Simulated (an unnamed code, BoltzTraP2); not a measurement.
**Carriers in BeZnSe2 (invented, CuAu-ordered zincblende type)**

How do electrons and holes move in BeZnSe2 (invented, CuAu-ordered zincblende type)? Find the band edges, their curvature and the transport coefficients against doping.

Main program and level: unnamed code; DFT LDA, scalar-relativistic, plane waves, PAW.

## 1. Starting point

It takes space group P-4m2 (No. 115, tetragonal). The conventional cell has a = 3.789 Å, b = 3.789 Å, c = 5.358 Å, α = 90.00°, β = 90.00°, γ = 90.00°. Be has 4 Se at 2.32 Å nearest. Nearest to Zn lie 4 Se at 2.32 Å. Nearest to Se lie 2 Be at 2.32 Å and 2 Zn at 2.32 Å. Farther neighbours and most contacts between anions are not listed.

## 2. A first look on a coarse mesh

A coarse mesh with broad smearing shows cheaply whether there is a gap and how far the cell is from rest. The later settings follow from it.

input.yaml

```yaml
crystal:
  lattice:
    - [3.78854, 0.0, 0.0]
    - [0.0, 3.78854, 0.0]
    - [0.0, 0.0, 5.35781]
  atoms:
    - { symbol: Be, position: [0.0, 0.0, 0.0] }
    - { symbol: Zn, position: [0.5, 0.5, 0.5] }
    - { symbol: Se, position: [0.0, 0.5, 0.25] }
    - { symbol: Se, position: [0.5, 0.0, 0.75] }
kpoints:
  mp_grid: { grid: [6, 6, 4] }
hamiltonian:
  xc: lda
scf:
  occupations: { method: gaussian, width: 0.1 }
output:
  forces: true
  stress: true
  eigenvalues: true
```

Run with:

```bash
> dft run input.yaml --threads 2 --pin off --max-ram 5120MiB --backend cpu --events-out ev --progress --plain --runs-dir out
```

Numbers of over 12 decimals in the logs are rounded to 6 here.

The program printed:

```text
Engine: dft, x86_64-unknown-linux-gnu
Pseudopotentials: kind: paw
Pseudopotential: Be, paw, valence charge 2, recommended cutoff 420 eV (normal), Be.paw
Pseudopotential: Zn, paw, valence charge 12, recommended cutoff 420 eV (normal), Zn.paw
Pseudopotential: Se, paw, valence charge 16, recommended cutoff 420 eV (normal), Se.paw
Functional definition: SPW92
  exchange = slater_x
  correlation = pw_c
Crystal: 4 atoms, lattice volume = 76.901 Å³
Basis set: ecut = 420 eV, 1489 PW (Γ)
Bands: 28, of which v1, the nominal top of the filled ones, is band 23 counted from 1 (22 counted from 0)
Symmetry: 8 space group operations
Space group: P-4m2 (ITA 115), of the structure as read, at distance tolerance 4.3e-5 Å
k-points: 30 of 144 (time reversal used)
Non-local potential: Be, projectors of the file, l = 0: 2, l = 1: 2, l = 2: 1
Non-local potential: Zn, projectors of the file, l = 0: 2, l = 1: 2, l = 2: 3, l = 3: 1
Non-local potential: Se, projectors of the file, l = 0: 2, l = 1: 2, l = 2: 3, l = 3: 1
PAW form: soft (Blöchl's): semilocal exchange-correlation on the pseudo side does not see the compensation charge
PAW frozen core: Be, regenerated for the run's functional, and the local potential with it (the file was generated under x = pbe(κ = 0.804, μ = 0.219515), c = pbe(β = 0.066725))
PAW frozen core: Zn, regenerated for the run's functional, and the local potential with it (the file was generated under x = pbe(κ = 0.804, μ = 0.219515), c = pbe(β = 0.066725))
PAW frozen core: Se, regenerated for the run's functional, and the local potential with it (the file was generated under x = pbe(κ = 0.804, μ = 0.219515), c = pbe(β = 0.066725))
PAW one-centre angular grid: Be, 110 points (default); XC on 64 Gauss nodes
PAW one-centre angular grid: Zn, 590 points (default); XC on 64 Gauss nodes
PAW one-centre angular grid: Se, 590 points (default); XC on 64 Gauss nodes
Initial density: superposition of atomic densities (neutral atoms: chi_scale 0, normalization atom), corrected by the library's trained network
Initial wavefunctions: pseudopotential atomic-orbital guess
Functional: x = slater, c = lda
SCF iter   1: F=—  HF=-14103.654683 eV  |F-HF|=—  |Δ(HF+E_count)|=         —  Δρ=4.59e-3  dr2=1.36e-2  ethr=1.77e-3  ⟨swp⟩=5.3  Hψ=3620  notcnv=0
preconditioner: auto → Resta (q_TF=auto, 2.504 Å⁻¹)  ε∞=4.8  [insulator: Δε(μ)=2.461 eV  Ē_g=11.087 eV  σ=0.100 eV  W_gap=1.00  n_scr=20 (ndim 8)  ℏωp=21.6 eV  f_vac=0.041  D(μ)=0.00/eV (n_scr^D=0)  ε∞_Penn≈4.8]
SCF iter   2: F=—  HF=-14103.651966 eV  |F-HF|=—  |Δ(HF+E_count)|=   2.72e-3  Δρ=2.05e-3  dr2=2.25e-3  ethr=2.97e-5  ⟨swp⟩=2.0  Hψ=1247  notcnv=0
SCF iter   3: F=—  HF=-14103.651608 eV  |F-HF|=—  |Δ(HF+E_count)|=   3.58e-4  Δρ=1.22e-3  dr2=5.30e-4  ethr=4.88e-6  ⟨swp⟩=2.0  Hψ=1477  notcnv=0
SCF iter   4: F=—  HF=-14103.651432 eV  |F-HF|=—  |Δ(HF+E_count)|=   1.77e-4  Δρ=3.70e-4  dr2=8.64e-5  ethr=1.15e-6  ⟨swp⟩=2.0  Hψ=1132  notcnv=0
SCF iter   5: F=—  HF=-14103.651414 eV  |F-HF|=—  |Δ(HF+E_count)|=   1.79e-5  Δρ=1.16e-4  dr2=9.77e-6  ethr=1.88e-7  ⟨swp⟩=2.0  Hψ=1140  notcnv=0
SCF iter   6: F=—  HF=-14103.651412 eV  |F-HF|=—  |Δ(HF+E_count)|=   1.21e-6  Δρ=4.77e-5  dr2=1.80e-6  ethr=2.12e-8  ⟨swp⟩=2.9  Hψ=1622  notcnv=0
SCF iter   7: F=-14103.651413 eV  HF=-14103.651413 eV  |F-HF|=8.08e-9  |Δ(HF+E_count)|=   5.21e-7  Δρ=8.13e-6  dr2=6.86e-8  ethr=2.17e-10  ⟨swp⟩=6.5  Hψ=3954  notcnv=0
SCF 1 converged in 7 iterations: F = -14103.651413 eV  dr2 = 6.86e-8
  greatest PAW one-centre occupation: 1.000 electrons in one spin orbital (limit 2), on the Se atom at site 2 (counted from 0), in its partial waves of l = 2
SCF converged after 7 iterations
Free energy (F): -14103.651413 eV
Harris-Foulkes:  -14103.651413 eV  (|F-HF|=8.08e-9)
Internal energy: -14103.651413 eV  (E = F + TS)
E sigma→0 (E₀):  -14103.651413 eV
Fermi energy:    8.384232 eV
--- Per-component energies (eV) ---
  E_band       = -765.986671
  E_kinetic    = 392.032854
  E_local      = -7089.439979  (includes V_loc(G=0)·N_el)
  E_nonlocal   = -558.873503
  E_hartree    = 3366.113886
  E_xc         = -363.834430
  E_vxc        = -273.341843  (∫ρ·V_xc dr)
  E_paw        = -5463.093578  (= ΣΔE_a)
  E_vpaw       = 31.404823  (= ΣTr[D̂ρ^β])
  E_aug_tail   = -0.001662  (compensation charges beyond the density's cutoff)
  E_ewald      = -4392.577154
  E_core_change = 6.022153  (= ΣΔE_core)
  E_smearing   = -0.000000  (= −TS)
  E_closure    = 0.000000  (closes the sum)
  Σ components = -14103.651413   (vs F -14103.651413, Δ=0.00e0)
--- Forces (eV/Å), atoms counted from 1 ---
  atom   1  Be    -0.00000000     0.00000000     0.00000000
  atom   2  Zn    -0.00000000     0.00000000     0.00000000
  atom   3  Se     0.00000000     0.00000000    -1.70987812
  atom   4  Se     0.00000000     0.00000000     1.70987812
  max |Σ_I F_I| component: 2.22e-16 eV/Å
--- Stress (GPa, compression-positive) ---
        0.423240       0.000000      -0.000000
        0.000000       0.423240       0.000000
       -0.000000       0.000000       0.335395
  P = ⅓ Tr σ = 0.3940 GPa (3.940 kbar)
--- Band table (eV; the first three rows and the last of 30) ---
  k-point 0: bands = [... 19 lower, 4.5242, 7.1237, 7.1488, 7.1488, 9.6170, 9.6307, 10.8419, 12.2697, ... 1 higher]
  k-point 1: bands = [... 19 lower, 4.7905, 5.9128, 6.6075, 6.6075, 9.9124, 10.8892, 11.2289, 11.9166, ... 1 higher]
  k-point 2: bands = [... 19 lower, 5.3311, 5.3311, 5.8392, 5.8392, 10.3439, 11.2030, 11.8652, 12.0640, ... 1 higher]
  k-point 29: bands = [... 19 lower, 3.6520, 3.7844, 3.9327, 3.9327, 12.6718, 12.6718, 13.8567, 13.9134, ... 1 higher]
```

Wall time 0.93 s (2 threads of AMD EPYC 9R45, shared host); peak memory 0.4 GiB.

A gap read on the k-mesh alone can miss the band edges.

This step gave:

* free energy: -14103.6514 eV
* pressure: 0.3940 GPa
* energy per atom: -3525.9129 eV
* volume per atom: 19.23 Å³
* VBM k: 0, 0, 0
* CBM k: 0, 0, 0
* gap on the ground-state mesh: 2.468 eV
* direct gap on the ground-state mesh: 2.468 eV

Force by atom:

```csv
atom,x (eV/Å),y (eV/Å),z (eV/Å),size
Be1,0.00,0.00,0.00,0.00
Zn2,0.00,0.00,0.00,0.00
Se3,0.00,0.00,-1.71,1.71
Se4,0.00,0.00,1.71,1.71
```

The cell starts near rest (0.4 GPa), and the mesh shows a gap of 2.47 eV.

## 3. Rough relaxation

The start is far from rest, so a rough relaxation on the coarse mesh comes first.

Edit input.yaml of step 2 so:

```diff
@@ -20 +20,6 @@
   eigenvalues: true
+relax:
+  adjacent_minimum: "off"
+  f_tol: 0.05
+  max_steps: 80
+  cell: { stress_tol: 0.5 }
```

The program printed:

```text
[...]
Crystal: 4 atoms, lattice volume = 76.901 Å³
Basis set: ecut = 420 eV, 1489 PW (Γ)
Bands: 28, of which v1, the nominal top of the filled ones, is band 23 counted from 1 (22 counted from 0)
Symmetry: 8 space group operations
[...]
k-points: 30 of 144 (time reversal used)
[...]
SCF iter   1: F=—  HF=-14103.654683 eV  |F-HF|=—  |Δ(HF+E_count)|=         —  Δρ=4.59e-3  dr2=1.36e-2  ethr=1.77e-3  ⟨swp⟩=5.3  Hψ=3620  notcnv=0
[...]
SCF iter   7: F=-14103.651413 eV  HF=-14103.651413 eV  |F-HF|=8.08e-9  |Δ(HF+E_count)|=   5.21e-7  Δρ=8.13e-6  dr2=6.86e-8  ethr=2.17e-10  ⟨swp⟩=6.5  Hψ=3954  notcnv=0
SCF 1 converged in 7 iterations: F = -14103.651413 eV  dr2 = 6.86e-8
[...]
relax step   1: F+E_penalty+E_count = -14103.65141301 eV  Δ(F+E_penalty+E_count) = +0.000e0 eV  max|allowed force component| = 1.710e0 eV/Å  Δτ_max = 0.0000 Å  P = +0.394 GPa  Ω = 76.901 Å³  (7 SCF iters, dr2 threshold 1.00e-7 eV, accepted)
Crystal: 4 atoms, lattice volume = 74.317 Å³
Basis set: ecut = 420 eV, 1465 PW (Γ)
[...]
iter 1 solved again at ethr=1.04e-4 eV; its pass at ethr=3.10e-3 eV (dr2=4.77e-2 eV) is discarded
[...]
SCF iter   7: F=-14103.873719 eV  HF=-14103.873719 eV  |F-HF|=6.47e-8  |Δ(HF+E_count)|=   3.77e-7  Δρ=1.58e-5  dr2=1.74e-7  ethr=8.70e-10  ⟨swp⟩=7.4  Hψ=4034  notcnv=0
SCF 2 converged in 7 iterations: F = -14103.873719 eV  dr2 = 1.74e-7
[...]
relax step   2: F+E_penalty+E_count = -14103.87371906 eV  Δ(F+E_penalty+E_count) = -2.223e-1 eV  max|allowed force component| = 8.921e-3 eV/Å  Δτ_max = 0.1399 Å  P = +1.416 GPa  Ω = 74.317 Å³  energy of the carried Pulay correction = +7.433e-4 eV  (7 SCF iters, dr2 threshold 4.00e-7 eV, accepted)
Crystal: 4 atoms, lattice volume = 75.339 Å³
[...]
SCF iter   5: F=-14103.885523 eV  HF=-14103.885523 eV  |F-HF|=2.05e-7  |Δ(HF+E_count)|=   3.01e-6  Δρ=1.92e-5  dr2=1.99e-7  ethr=8.70e-10  ⟨swp⟩=3.5  Hψ=3632  notcnv=0
SCF 3 converged in 5 iterations: F = -14103.885523 eV  dr2 = 1.99e-7
relax step   3: F+E_penalty+E_count = -14103.88552289 eV  Δ(F+E_penalty+E_count) = -1.180e-2 eV  max|allowed force component| = 1.698e-2 eV/Å  Δτ_max = 0.0047 Å  P = +0.312 GPa  Ω = 75.339 Å³  energy of the carried Pulay correction = +4.463e-4 eV  (5 SCF iters, dr2 threshold 4.00e-7 eV, accepted)
[...]
relax step   4: F+E_penalty+E_count = -14103.88621762 eV  Δ(F+E_penalty+E_count) = -6.947e-4 eV  max|allowed force component| = 1.287e-3 eV/Å  Δτ_max = 0.0007 Å  P = +0.022 GPa  Ω = 75.602 Å³  energy of the carried Pulay correction = +3.704e-4 eV  (4 SCF iters, dr2 threshold 4.00e-7 eV, accepted)
[...]
SCF iter   1: F=—  HF=-14103.885917 eV  |F-HF|=—  |Δ(HF+E_count)|=         —  Δρ=3.40e-5  dr2=3.03e-7  ethr=1.67e-6  ⟨swp⟩=2.2  Hψ=5433  notcnv=0
eigensolver tolerance schedule: the retry pair's looser diagonalisation over-reported the residual by 2528.51 of it (diagonalisation noise at an unbounded share of the residual, at the tolerance the schedule requests for it); recorded, not acted on — ethr = c·dr2/N_el stays at c = 1.0e-1
[...]
SCF iter   2: F=—  HF=-14103.885918 eV  |F-HF|=—  |Δ(HF+E_count)|=   9.78e-7  Δρ=1.36e-5  dr2=3.85e-8  ethr=6.60e-10  ⟨swp⟩=2.7  Hψ=1600  notcnv=0
[...]
SCF iter   5: F=-14103.885918 eV  HF=-14103.885918 eV  |F-HF|=2.27e-10  |Δ(HF+E_count)|=   1.25e-9  Δρ=8.20e-7  dr2=5.28e-10  ethr=4.48e-12  ⟨swp⟩=4.3  Hψ=3099  notcnv=0
SCF 5 converged in 5 iterations: F = -14103.885918 eV  dr2 = 5.28e-10
relax step   5: F+E_penalty+E_count = -14103.88591832 eV  Δ(F+E_penalty+E_count) = +2.993e-4 eV  max|allowed force component| = 1.078e-3 eV/Å  Δτ_max = 0.0000 Å  P = +0.017 GPa  Ω = 75.602 Å³  stress off target by 2.38e-2 GPa  SCF on the basis re-selected at this cell (its energy is not comparable with the rows above)  (5 SCF iters)
basis re-selected at this cell: Δ(F+E_penalty+E_count) = +2.993e-4 eV, ΔP = -0.006 GPa vs the last step (what re-selecting the basis moved, of the pressure what is left beyond the Pulay correction that the steps carried, after the strain that the cell walked since its last selection, with what the two solves' SCF thresholds leave and, on support functions, any second-order correction that the steps lacked; it is no m [...]
SCF converged after 5 iterations
Free energy (F): -14103.885918 eV
[...]
Internal energy: -14103.885918 eV  (E = F + TS)
E sigma→0 (E₀):  -14103.885918 eV
Fermi energy:    8.607281 eV
[...]
--- Forces (eV/Å), atoms counted from 1 ---
  atom   1  Be     0.00000000    -0.00000000    -0.00000000
  atom   2  Zn     0.00000000    -0.00000000     0.00000000
  atom   3  Se    -0.00000000     0.00000000     0.00107844
  atom   4  Se    -0.00000000     0.00000000    -0.00107844
  max |Σ_I F_I| component: 4.64e-16 eV/Å
--- Stress (GPa, compression-positive) ---
        0.023769       0.000000       0.000000
        0.000000       0.023769       0.000000
        0.000000       0.000000       0.002213
  P = ⅓ Tr σ = 0.0166 GPa (0.166 kbar)
--- Band table (eV; the first three rows and the last of 30) ---
  k-point 0: bands = [... 19 lower, 4.5735, 7.0504, 7.3942, 7.3942, 9.8175, 9.9445, 11.1654, 12.6766, ... 1 higher]
  k-point 1: bands = [... 19 lower, 4.8204, 5.9487, 6.8825, 6.8825, 10.0531, 11.1410, 11.5054, 12.2920, ... 1 higher]
  k-point 2: bands = [... 19 lower, 5.2196, 5.2196, 6.2631, 6.2631, 10.4544, 11.5003, 12.1839, 12.3463, ... 1 higher]
  k-point 29: bands = [... 19 lower, 3.5627, 3.9936, 4.1131, 4.1131, 12.9693, 12.9693, 13.4124, 14.1612, ... 1 higher]
--- Relaxed structure (4 steps of the walk, 4 accepted, 1 SCFs on fresh bases) ---
  F+E_penalty+E_count = -14103.88591832 eV   max|allowed force component| = 1.078e-3 eV/Å   (the final SCF, on the basis selected at the relaxed cell)
  cell:  # Å, volume = 75.6024 Å³
    - [3.752352, 0.0, 0]
    - [0.0, 3.752352, 0.0]
    - [0, 0.0, 5.369433]
  atoms:
    - { symbol: Be, position: [0, 0.0, 0] }
    - { symbol: Zn, position: [0.5, 0.5, 0.5] }
    - { symbol: Se, position: [0, 0.5, 0.224631] }
    - { symbol: Se, position: [0.5, 0.0, 0.775369] }
```

Run time: 4.7 s. Hardware: 2 threads; peak memory 0.43 GiB; 9 s of CPU time.

Relaxation path:

```csv
step,energy less that of the first step (eV),largest force component (eV/Å),pressure (GPa),volume (Å³)
1,0.0000,1.7099,0.39,76.90
2,-0.2223,0.0089,1.42,74.32
3,-0.2341,0.0170,0.31,75.34
4,-0.2348,0.0013,0.02,75.60
5*,-0.2345,0.0011,0.02,75.60
```

Relaxation steps marked * repeat the geometry before them on a plane-wave basis chosen anew for their cell, so energy and pressure can jump there.

Forces are held to the 8 operations that the run works with; a distortion that breaks them can't arise in this run.

```csv
"conventional cell, symmetrised",before,after,change
a (Å),3.789,3.752,-1.0 %
b (Å),3.789,3.752,-1.0 %
c (Å),5.358,5.369,+0.2 %
volume (Å³/atom),19.23,18.90,-1.7 %
```

The atoms that moved most (Å, as changes of fractional coordinates times the final cell):

```csv
atom,dx,dy,dz,length
Se4,0.000,0.000,0.136,0.136
Se3,0.000,0.000,-0.136,0.136
```

The relaxed structure:

```xyz
4
Lattice="3.7524 0.0000 0.0000 0.0000 3.7524 0.0000 0.0000 0.0000 5.3694" Properties=species:S:1:pos:R:3 pbc="T T T"
Be    0.0000    0.0000    0.0000
Zn    1.8762    1.8762    2.6847
Se    0.0000    1.8762    1.2061
Se    1.8762    0.0000    4.1633
```

This step gave:

* free energy: -14103.8859 eV
* pressure: 0.01658 GPa
* energy per atom: -3525.9715 eV
* volume per atom: 18.90 Å³
* gap on the ground-state mesh: 2.423 eV
* direct gap on the ground-state mesh: 2.423 eV

The relaxation ends with a largest force component of 0.0011 eV/Å and a pressure of 0.02 GPa.

[end of part 1 of 3]

[Launcher and loader lines and one remark on files are left out of these logs.]

[Logs are printed without paths, hosts, clocks, repeated set-up lines and the standing remarks that a program may print on its own settings, such as how far it seeks lower states.]

[Hosts, paths, dates, database ids (printed as entryN), source tags and the programs' standing remarks are cut or masked in the printed files.]
